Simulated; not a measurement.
# La on Ru(0001): change of the work function

How does one ordered layer of La (bridge site) change the work function of Ru(0001), and what dipole does each adsorbate carry?

Program: an electronic-structure code. Level of theory: plane-wave DFT, PBE, built-in PAW, in the first sound run; inputs show where later runs differ. Results are calculated unless marked as measured.

## Step 1: The starting structure

The cell holds 4 atoms: 4 Ru. Its edges and angles: a = 2.700 Å, b = 2.700 Å, c = 24.415 Å, α = 90.0°, β = 90.0°, γ = 60.0°. Vacuum lies along c.

## Step 2: The clean slab

The bare slab comes first, as the zero from which every change is counted. The two lowest layers are held at bulk places and the upper ones relax. The dipole correction removes the false field that a one-sided slab makes across the periodic vacuum, so each face gets a flat vacuum level of its own.

Input file input.yaml:

```yaml
crystal:
  lattice:
    - [2.7, 0.0, 0.0]
    - [1.35, 2.3382685902, 0.0]
    - [0.0, 0.0, 24.4152]
  atoms:
    - { symbol: Ru, position: [0.6666666667, 0.6666666667, 0.3686228251] }
    - { symbol: Ru, position: [0.0, 0.0, 0.4562076084] }
    - { symbol: Ru, position: [0.6666666667, 0.6666666667, 0.5437923916] }
    - { symbol: Ru, position: [0.0, 0.0, 0.6313771749] }
kpoints:
  mp_grid: { grid: [13, 13, 1] }
hamiltonian:
  xc: pbe
scf:
  occupations: { method: fermi_dirac, width: 0.1 }
  convergence: { dr2_threshold: 1.0e-08 }
efield:
  axis: 3
  dipole_correction: true
  ramp_position: 0.97
  ramp_width: 0.06
relax:
  f_tol: 0.02
  max_steps: 60
  constraints: [{ sites: [0, 1] }]
output:
  write_potential: true
  write_density: true
  volumetric_format: npy
```

Run with:

```sh
dft run input.yaml --threads 4 --pin off --max-ram 6144MiB --backend cpu --events-out ev --progress --plain --runs-dir out
```

Numbers of over 12 decimals in the logs are rounded to 6 here.

What it wrote:

```text
Engine: dft, x86_64-unknown-linux-gnu
Pseudopotentials: kind: paw
Pseudopotential: Ru, paw, valence charge 16, recommended cutoff 420 eV (normal), Ru.paw
Functional definition: PBE
  parameter kappa = 0.804
  parameter beta = 0.066725
  exchange = pbe_x(kappa = kappa, mu = beta*pi^2/3)
  correlation = pbe_c(beta = beta)
Crystal: 4 atoms, lattice volume = 154.141 Å³
Basis set: ecut = 420 eV, 3063 PW (Γ), exchange–correlation on 40×40×360 points (8 copies of the dense FFT grid, shifted against one another)
Bands: 39, of which v1, the nominal top of the filled ones, is band 32 counted from 1 (31 counted from 0)
Symmetry: 6 space group operations
k-points: 21 of 169 (time reversal used)
Non-local potential: Ru, projectors of the file, l = 0: 3, l = 1: 2, l = 2: 2, l = 3: 1
PAW form: soft (Blöchl's): semilocal exchange-correlation on the pseudo side does not see the compensation charge
PAW one-centre angular grid: Ru, 590 points (default); XC on 64 Gauss nodes
Initial density: superposition of atomic densities (neutral atoms: chi_scale 0, normalization atom), corrected by the library's trained network
Initial wavefunctions: pseudopotential atomic-orbital guess
Functional: x = pbe(κ = 0.804, μ = 0.219515), c = pbe(β = 0.066725)
SCF iter   1: F=—  HF=-23512.720402 eV  |F-HF|=—  |Δ(HF+E_count)|=         —  Δρ=7.21e-3  dr2=2.92e-1  ethr=1.77e-3  p=0.000 e·Å  D=2.58e-13 V/Å  ΔV_dip=-0.00 eV  dr2_dipole=1.56e-7  V_vac-E_F(+/−)=4.74/4.74 eV  ⟨swp⟩=7.6  Hψ=3643  notcnv=0
efield: sawtooth ramp at fractional position 0.9700 (set: `efield.ramp_position`, or a place that a band, a saddle search or an elastic batch's reference lends), width 0.0600; the density the first Hamiltonian is built on has a dipole p = 0.000 e·Å; the dipole correction subtracts the counter field D = 2.58e-13 V/Å, which shifts the + side's vacuum level by -0.00 eV against the − side's; the planar-averaged density in the ramp window peaks in size at 5.1e-6 e/Å³
preconditioner: auto → LDOS  [metal: Δε(μ)=0.017 eV  Ē_g=4.714 eV  σ=0.100 eV  W_gap=0.04  n_scr=18 (ndim 8)  ℏωp=16.9 eV  f_vac=0.584  D(μ)=4.86/eV (n_scr^D=18)  β→1.0]
SCF iter   2: F=—  HF=-23512.718037 eV  |F-HF|=—  |Δ(HF+E_count)|=   2.37e-3  Δρ=2.12e-3  dr2=1.05e-2  ethr=4.56e-4  p=0.000 e·Å  D=5.19e-6 V/Å  ΔV_dip=-0.00 eV  dr2_dipole=1.82e-9  V_vac-E_F(+/−)=4.99/4.99 eV  ⟨swp⟩=1.2  Hψ=993  notcnv=0
SCF iter   3: F=—  HF=-23512.716639 eV  |F-HF|=—  |Δ(HF+E_count)|=   1.40e-3  Δρ=6.12e-4  dr2=8.22e-4  ethr=1.63e-5  p=0.000 e·Å  D=1.15e-5 V/Å  ΔV_dip=-0.00 eV  dr2_dipole=2.12e-7  V_vac-E_F(+/−)=5.04/5.04 eV  ⟨swp⟩=2.3  Hψ=1371  notcnv=0
SCF iter   4: F=—  HF=-23512.716588 eV  |F-HF|=—  |Δ(HF+E_count)|=   5.12e-5  Δρ=1.81e-4  dr2=1.93e-4  ethr=1.28e-6  p=-0.000 e·Å  D=-3.23e-6 V/Å  ΔV_dip=0.00 eV  dr2_dipole=9.98e-8  V_vac-E_F(+/−)=5.06/5.06 eV  ⟨swp⟩=2.1  Hψ=1241  notcnv=0
SCF iter   5: F=—  HF=-23512.716566 eV  |F-HF|=—  |Δ(HF+E_count)|=   2.21e-5  Δρ=7.56e-5  dr2=1.96e-5  ethr=3.02e-7  p=0.000 e·Å  D=1.91e-6 V/Å  ΔV_dip=-0.00 eV  dr2_dipole=1.49e-9  V_vac-E_F(+/−)=5.07/5.07 eV  ⟨swp⟩=3.3  Hψ=1516  notcnv=0
SCF iter   6: F=—  HF=-23512.716562 eV  |F-HF|=—  |Δ(HF+E_count)|=   4.06e-6  Δρ=2.78e-5  dr2=1.72e-6  ethr=3.06e-8  p=-0.000 e·Å  D=-7.37e-7 V/Å  ΔV_dip=0.00 eV  dr2_dipole=7.82e-10  V_vac-E_F(+/−)=5.08/5.08 eV  ⟨swp⟩=2.2  Hψ=1233  notcnv=0
SCF iter   7: F=—  HF=-23512.716565 eV  |F-HF|=—  |Δ(HF+E_count)|=   3.20e-6  Δρ=9.74e-6  dr2=1.48e-7  ethr=2.69e-9  p=-0.000 e·Å  D=-5.64e-7 V/Å  ΔV_dip=0.00 eV  dr2_dipole=3.01e-13  V_vac-E_F(+/−)=5.08/5.08 eV  ⟨swp⟩=2.7  Hψ=1590  notcnv=0
SCF iter   8: F=—  HF=-23512.716565 eV  |F-HF|=—  |Δ(HF+E_count)|=   3.56e-7  Δρ=2.95e-6  dr2=1.13e-8  ethr=2.31e-10  p=-0.000 e·Å  D=-2.86e-8 V/Å  ΔV_dip=0.00 eV  dr2_dipole=4.47e-13  V_vac-E_F(+/−)=5.08/5.08 eV  ⟨swp⟩=2.7  Hψ=1360  notcnv=0
SCF iter   9: F=-23512.716565 eV  HF=-23512.716565 eV  |F-HF|=3.61e-9  |Δ(HF+E_count)|=   3.47e-8  Δρ=6.56e-7  dr2=8.35e-10  ethr=1.56e-11  p=-0.000 e·Å  D=-1.35e-7 V/Å  ΔV_dip=0.00 eV  dr2_dipole=1.03e-11  V_vac-E_F(+/−)=5.08/5.08 eV  ⟨swp⟩=10.0  Hψ=5961  notcnv=0
SCF 1 converged in 9 iterations: F = -23512.716565 eV  dr2 = 8.35e-10
  greatest PAW one-centre occupation: 0.998 electrons in one spin orbital (limit 2), on the Ru atom at site 3 (counted from 0), in its partial waves of l = 0
relax step   1: F+E_penalty+E_count = -23512.71656510 eV  Δ(F+E_penalty+E_count) = +0.000e0 eV  max|allowed force component| = 5.687e-1 eV/Å  Δτ_max = 0.0000 Å  (9 SCF iters, accepted)
Initial density: handed on by an earlier stage of this run
Initial wavefunctions: those handed on with the density
iter 1 solved again at ethr=3.28e-4 eV; its pass at ethr=3.10e-3 eV (dr2=2.10e-1 eV) is discarded
SCF iter   1: F=—  HF=-23512.734557 eV  |F-HF|=—  |Δ(HF+E_count)|=         —  Δρ=4.55e-3  dr2=1.86e-1  ethr=3.28e-4  p=-0.000 e·Å  D=-1.95e-8 V/Å  ΔV_dip=0.00 eV  dr2_dipole=5.81e-2  V_vac-E_F(+/−)=5.07/5.07 eV  ⟨swp⟩=1.4  Hψ=2543  notcnv=0
efield: sawtooth ramp at fractional position 0.9700 (set: `efield.ramp_position`, or a place that a band, a saddle search or an elastic batch's reference lends), width 0.0600; the density the first Hamiltonian is built on has a dipole p = -0.000 e·Å; the dipole correction subtracts the counter field D = -1.95e-8 V/Å, which shifts the + side's vacuum level by +0.00 eV against the − side's; the planar-averaged density in the ramp window peaks in size at 1.2e-6 e/Å³
preconditioner: auto → LDOS  [metal: Δε(μ)=0.006 eV  Ē_g=4.782 eV  σ=0.100 eV  W_gap=0.01  n_scr=18 (ndim 8)  ℏωp=16.9 eV  f_vac=0.589  D(μ)=4.90/eV (n_scr^D=18)  β→1.0]
SCF iter   2: F=—  HF=-23512.731295 eV  |F-HF|=—  |Δ(HF+E_count)|=   3.26e-3  Δρ=1.54e-3  dr2=8.45e-3  ethr=2.91e-4  p=0.001 e·Å  D=1.44e-3 V/Å  ΔV_dip=-0.04 eV  dr2_dipole=7.65e-4  V_vac-E_F(+/−)=5.02/5.06 eV  ⟨swp⟩=1.8  Hψ=925  notcnv=0
SCF iter   3: F=—  HF=-23512.731481 eV  |F-HF|=—  |Δ(HF+E_count)|=   1.86e-4  Δρ=1.65e-3  dr2=1.01e-2  ethr=1.32e-5  p=0.002 e·Å  D=1.86e-3 V/Å  ΔV_dip=-0.05 eV  dr2_dipole=1.82e-4  V_vac-E_F(+/−)=5.02/5.07 eV  ⟨swp⟩=3.0  Hψ=1759  notcnv=0
SCF iter   4: F=—  HF=-23512.729032 eV  |F-HF|=—  |Δ(HF+E_count)|=   2.45e-3  Δρ=2.70e-4  dr2=2.25e-4  ethr=1.32e-5  p=0.002 e·Å  D=1.79e-3 V/Å  ΔV_dip=-0.04 eV  dr2_dipole=1.54e-5  V_vac-E_F(+/−)=5.02/5.06 eV  ⟨swp⟩=2.4  Hψ=1265  notcnv=0
SCF iter   5: F=—  HF=-23512.728993 eV  |F-HF|=—  |Δ(HF+E_count)|=   3.91e-5  Δρ=6.51e-5  dr2=1.55e-5  ethr=3.52e-7  p=0.001 e·Å  D=1.73e-3 V/Å  ΔV_dip=-0.04 eV  dr2_dipole=4.01e-7  V_vac-E_F(+/−)=5.02/5.06 eV  ⟨swp⟩=3.1  Hψ=1625  notcnv=0
SCF iter   6: F=—  HF=-23512.729004 eV  |F-HF|=—  |Δ(HF+E_count)|=   1.08e-5  Δρ=2.78e-5  dr2=1.49e-6  ethr=2.41e-8  p=0.002 e·Å  D=1.76e-3 V/Å  ΔV_dip=-0.04 eV  dr2_dipole=2.26e-8  V_vac-E_F(+/−)=5.02/5.06 eV  ⟨swp⟩=2.4  Hψ=1314  notcnv=0
SCF iter   7: F=—  HF=-23512.729002 eV  |F-HF|=—  |Δ(HF+E_count)|=   1.35e-6  Δρ=7.79e-6  dr2=1.88e-7  ethr=2.33e-9  p=0.002 e·Å  D=1.79e-3 V/Å  ΔV_dip=-0.04 eV  dr2_dipole=5.81e-9  V_vac-E_F(+/−)=5.01/5.06 eV  ⟨swp⟩=3.0  Hψ=1528  notcnv=0
SCF iter   8: F=—  HF=-23512.729003 eV  |F-HF|=—  |Δ(HF+E_count)|=   1.32e-7  Δρ=2.85e-6  dr2=2.67e-8  ethr=2.93e-10  p=0.002 e·Å  D=1.79e-3 V/Å  ΔV_dip=-0.04 eV  dr2_dipole=5.75e-11  V_vac-E_F(+/−)=5.01/5.06 eV  ⟨swp⟩=2.6  Hψ=1385  notcnv=0
SCF iter   9: F=-23512.729003 eV  HF=-23512.729003 eV  |F-HF|=7.85e-9  |Δ(HF+E_count)|=   7.57e-8  Δρ=1.13e-6  dr2=3.59e-9  ethr=1.56e-11  p=0.002 e·Å  D=1.80e-3 V/Å  ΔV_dip=-0.04 eV  dr2_dipole=3.46e-10  V_vac-E_F(+/−)=5.01/5.06 eV  ⟨swp⟩=10.7  Hψ=6245  notcnv=0
SCF 2 converged in 9 iterations: F = -23512.729003 eV  dr2 = 3.59e-9
relax step   2: F+E_penalty+E_count = -23512.72900267 eV  Δ(F+E_penalty+E_count) = -1.244e-2 eV  max|allowed force component| = 2.629e-1 eV/Å  Δτ_max = 0.0691 Å  (9 SCF iters, accepted)
SCF iter   1: F=—  HF=-23512.733548 eV  |F-HF|=—  |Δ(HF+E_count)|=         —  Δρ=2.32e-3  dr2=4.65e-2  ethr=6.05e-4  p=0.002 e·Å  D=1.80e-3 V/Å  ΔV_dip=-0.04 eV  dr2_dipole=1.26e-2  V_vac-E_F(+/−)=5.02/5.06 eV  ⟨swp⟩=2.4  Hψ=1350  notcnv=0
efield: sawtooth ramp at fractional position 0.9700 (set: `efield.ramp_position`, or a place that a band, a saddle search or an elastic batch's reference lends), width 0.0600; the density the first Hamiltonian is built on has a dipole p = 0.002 e·Å; the dipole correction subtracts the counter field D = 1.80e-3 V/Å, which shifts the + side's vacuum level by -0.04 eV against the − side's; the planar-averaged density in the ramp window peaks in size at 1.5e-6 e/Å³
preconditioner: auto → LDOS  [metal: Δε(μ)=0.016 eV  Ē_g=4.749 eV  σ=0.100 eV  W_gap=0.04  n_scr=18 (ndim 8)  ℏωp=16.9 eV  f_vac=0.586  D(μ)=4.94/eV (n_scr^D=18)  β→1.0]
SCF iter   2: F=—  HF=-23512.732788 eV  |F-HF|=—  |Δ(HF+E_count)|=   7.60e-4  Δρ=7.23e-4  dr2=2.24e-3  ethr=7.27e-5  p=0.001 e·Å  D=1.69e-3 V/Å  ΔV_dip=-0.04 eV  dr2_dipole=5.51e-4  V_vac-E_F(+/−)=5.02/5.06 eV  ⟨swp⟩=1.2  Hψ=991  notcnv=0
SCF iter   3: F=—  HF=-23512.732655 eV  |F-HF|=—  |Δ(HF+E_count)|=   1.32e-4  Δρ=6.97e-4  dr2=1.49e-3  ethr=3.49e-6  p=0.001 e·Å  D=1.11e-3 V/Å  ΔV_dip=-0.03 eV  dr2_dipole=1.08e-4  V_vac-E_F(+/−)=5.03/5.06 eV  ⟨swp⟩=3.0  Hψ=1765  notcnv=0
SCF iter   4: F=—  HF=-23512.732357 eV  |F-HF|=—  |Δ(HF+E_count)|=   2.99e-4  Δρ=2.53e-4  dr2=1.97e-4  ethr=2.33e-6  p=0.001 e·Å  D=1.15e-3 V/Å  ΔV_dip=-0.03 eV  dr2_dipole=3.60e-5  V_vac-E_F(+/−)=5.03/5.06 eV  ⟨swp⟩=2.0  Hψ=1128  notcnv=0
SCF iter   5: F=—  HF=-23512.732331 eV  |F-HF|=—  |Δ(HF+E_count)|=   2.60e-5  Δρ=4.90e-5  dr2=9.79e-6  ethr=3.08e-7  p=0.001 e·Å  D=1.25e-3 V/Å  ΔV_dip=-0.03 eV  dr2_dipole=9.24e-7  V_vac-E_F(+/−)=5.03/5.06 eV  ⟨swp⟩=2.2  Hψ=1308  notcnv=0
SCF iter   6: F=—  HF=-23512.732330 eV  |F-HF|=—  |Δ(HF+E_count)|=   6.88e-7  Δρ=1.38e-5  dr2=4.38e-7  ethr=1.53e-8  p=0.001 e·Å  D=1.26e-3 V/Å  ΔV_dip=-0.03 eV  dr2_dipole=8.03e-9  V_vac-E_F(+/−)=5.03/5.06 eV  ⟨swp⟩=2.5  Hψ=1587  notcnv=0
SCF iter   7: F=—  HF=-23512.732330 eV  |F-HF|=—  |Δ(HF+E_count)|=   1.59e-7  Δρ=4.29e-6  dr2=5.39e-8  ethr=6.84e-10  p=0.001 e·Å  D=1.26e-3 V/Å  ΔV_dip=-0.03 eV  dr2_dipole=8.03e-9  V_vac-E_F(+/−)=5.03/5.06 eV  ⟨swp⟩=2.8  Hψ=1571  notcnv=0
SCF iter   8: F=-23512.732330 eV  HF=-23512.732330 eV  |F-HF|=9.07e-9  |Δ(HF+E_count)|=   4.32e-8  Δρ=1.41e-6  dr2=7.25e-9  ethr=1.56e-11  p=0.001 e·Å  D=1.26e-3 V/Å  ΔV_dip=-0.03 eV  dr2_dipole=1.73e-10  V_vac-E_F(+/−)=5.03/5.06 eV  ⟨swp⟩=11.0  Hψ=6422  notcnv=0
SCF 3 converged in 8 iterations: F = -23512.732330 eV  dr2 = 7.25e-9
relax step   3: F+E_penalty+E_count = -23512.73233009 eV  Δ(F+E_penalty+E_count) = -3.327e-3 eV  max|allowed force component| = 1.603e-2 eV/Å  Δτ_max = 0.0311 Å  (8 SCF iters, accepted)
NSCF: frozen V_eff on 21 k-points
the band table was solved once a step of the walk had ended and its energy, with any forces and stress, was formed, with the checks that follow a solve (3586 applications of the Hamiltonian). They found nothing against the state; the energy, forces and stress were not computed again (output.eigenvalues in the input reference)
WARN: The input density's exchange-correlation potential varies sharply where the density is thin. Do not read a vacuum level from v_tot or v_xc, or from such a field of the output density. On a cell that repeats whose density bears no net charge and no dipole along the vacuum's axis use v_es (v_loc + v_h of the components); under efield.dipole_correction with no amplitude use v_es + v_field, which holds any external [...]
SCF converged after 8 iterations
Free energy (F): -23512.732330 eV
Harris-Foulkes:  -23512.732330 eV  (|F-HF|=9.07e-9)
Internal energy: -23512.571401 eV  (E = F + TS)
E sigma→0 (E₀):  -23512.651866 eV
Entropy (-TS):   -0.160929 eV (-40.232 meV/atom)
Fermi energy:    5.082698 eV
Dipole field:    D = 0.001283 V/Å  (p = 0.001093 e·Å, saw-weighted, corrected)
Work function:   Φ+ = 5.0297 eV   Φ− = 5.0610 eV
Levels:          The Fermi level and band energies are counted from a zero that moves with the ramp; work functions are not
--- Per-component energies (eV) ---
  E_band       = -1381.779947
  E_kinetic    = 2053.729416
  E_local      = -108503.049193  (includes V_loc(G=0)·N_el)
  E_nonlocal   = 1374.272112
  E_hartree    = 52766.973357
  E_xc         = -759.275095
  E_vxc        = -952.836403  (∫ρ·V_xc dr)
  E_paw        = -13843.631285  (= ΣΔE_a)
  E_vpaw       = -887.855003  (= ΣTr[D̂ρ^β])
  E_aug_tail   = -0.000771  (compensation charges beyond the density's cutoff)
  E_efield     = 0.000001  (sawtooth field / dipole correction)
  E_vefield    = 0.000354  (∫n·V_field dr)
  E_ewald      = 43398.410058
  E_smearing   = -0.160929  (= −TS)
  E_closure    = -0.000000  (closes the sum)
  Σ components = -23512.732330   (vs F -23512.732330, Δ=0.00e0)
--- Forces (eV/Å), atoms counted from 1 ---
  atom   1  Ru     0.00000000     0.00000000     0.52167275
  atom   2  Ru    -0.00000000     0.00000000    -0.50687217
  atom   3  Ru    -0.00000000    -0.00000000    -0.01602519
  atom   4  Ru    -0.00000000    -0.00000000     0.00121731
  max |Σ_I F_I| component: 7.30e-6 eV/Å
--- Band table (eV; the first three rows and the last of 21) ---
  k-point 0: bands = [... 28 lower, 3.1048, 3.1048, 3.3074, 4.2667, 4.2667, 5.1722, 5.2424, 5.2424, ... 3 higher]
  k-point 1: bands = [... 28 lower, 3.1072, 3.2475, 3.3708, 4.1224, 4.2142, 4.7442, 5.0216, 5.1917, ... 3 higher]
  k-point 2: bands = [... 28 lower, 3.2440, 3.4232, 3.6628, 3.6911, 4.1403, 4.2651, 4.7995, 5.1010, ... 3 higher]
  k-point 20: bands = [... 28 lower, 3.1763, 3.8359, 4.4677, 5.6416, 5.6738, 5.8513, 6.2428, 6.4258, ... 3 higher]
--- Relaxed structure (3 steps of the walk, 3 accepted, 0 SCFs on fresh bases) ---
  F+E_penalty+E_count = -23512.73233009 eV   max|allowed force component| = 1.603e-2 eV/Å
  atoms:
    - { symbol: Ru, position: [0.666667, 0.666667, 0.3686228251] }
    - { symbol: Ru, position: [0.0, 0.0, 0.456208] }
    - { symbol: Ru, position: [0.666667, 0.666667, 0.544645] }
    - { symbol: Ru, position: [-1.5625777850021988e-18, 0, 0.629821] }
```

Elapsed: 8.4 s, on 4 threads of Intel Xeon Platinum 8488C (Sapphire Rapids), shared host; peak memory 0.52 GiB.

The steps of the relaxation:

| step | energy less that of the first step (eV) | largest force component (eV/Å) |
| --- | --- | --- |
| 1 | 0.0000 | 0.5687 |
| 2 | -0.0124 | 0.2629 |
| 3 | -0.0158 | 0.0160 |

Forces are held to the 6 operations that the run works with; a distortion that breaks them can't arise in this run.

The atoms that moved most (Å):

| atom | dx | dy | dz | length |
| --- | --- | --- | --- | --- |
| Ru4 | 0.000 | 0.000 | -0.038 | 0.038 |
| Ru3 | 0.000 | 0.000 | 0.021 | 0.021 |

Numbers from this step:

```
energy at zero smearing        : -23512.6519 eV
work function, upper face      : 5.030 eV
work function, lower face      : 5.061 eV
dipole along the normal        : 0.001093 e·Å
step between the vacuum levels : -0.03132 eV
```

Running mean over 2.138 Å of the planar mean; the ramp of the sawtooth is left out. Electron's electrostatic potential energy less the Fermi level against z:

| z (Å) | electron's electrostatic potential energy less the Fermi level (eV) |
| --- | --- |
| 3.0 | 5.06 |
| 3.5 | 5.06 |
| 4.0 | 5.06 |
| 4.5 | 5.06 |
| 5.0 | 5.05 |
| 5.5 | 5.03 |
| 6.0 | 4.97 |
| 6.5 | 4.74 |
| 7.0 | 3.92 |
| 7.5 | 0.726 |
| 8.0 | -6.29 |
| 8.5 | -12.4 |
| 9.0 | -14.3 |
| 9.5 | -14.5 |
| 10.0 | -14.7 |
| 10.5 | -14.7 |
| 11.0 | -14.8 |
| 11.5 | -14.8 |
| 12.0 | -14.6 |
| 12.5 | -14.6 |
| 13.0 | -14.9 |
| 13.5 | -15.0 |
| 14.0 | -15.5 |
| 14.5 | -15.5 |
| 15.0 | -14.9 |
| 15.5 | -14.2 |
| 16.0 | -11.4 |
| 16.5 | -4.44 |
| 17.0 | 1.86 |
| 17.5 | 4.20 |
| 18.0 | 4.79 |
| 18.5 | 4.96 |
| 19.0 | 5.01 |
| 19.5 | 5.02 |
| 20.0 | 5.03 |
| 20.5 | 5.03 |
| 21.0 | 5.03 |

The relaxation took 3 steps and lowered the energy by 0.016 eV; the largest force on the free atoms ends at 0.016 eV/Å.

The work function of the upper face is 5.03 eV.

(Part 1 of 4 ends here.)

[Logs are printed without paths, hosts, clocks, repeated set-up lines and the standing remarks that a program may print on its own settings, such as how far it seeks lower states.]

[Hosts, paths, dates, database ids (printed as entryN), source tags and the programs' standing remarks are cut or masked in the printed files.]

[Maps of the electrostatic potential energy from the program leave out the sawtooth potential of an applied field or a dipole correction, so their vacuum need not be flat; planar profiles and work functions include it.]
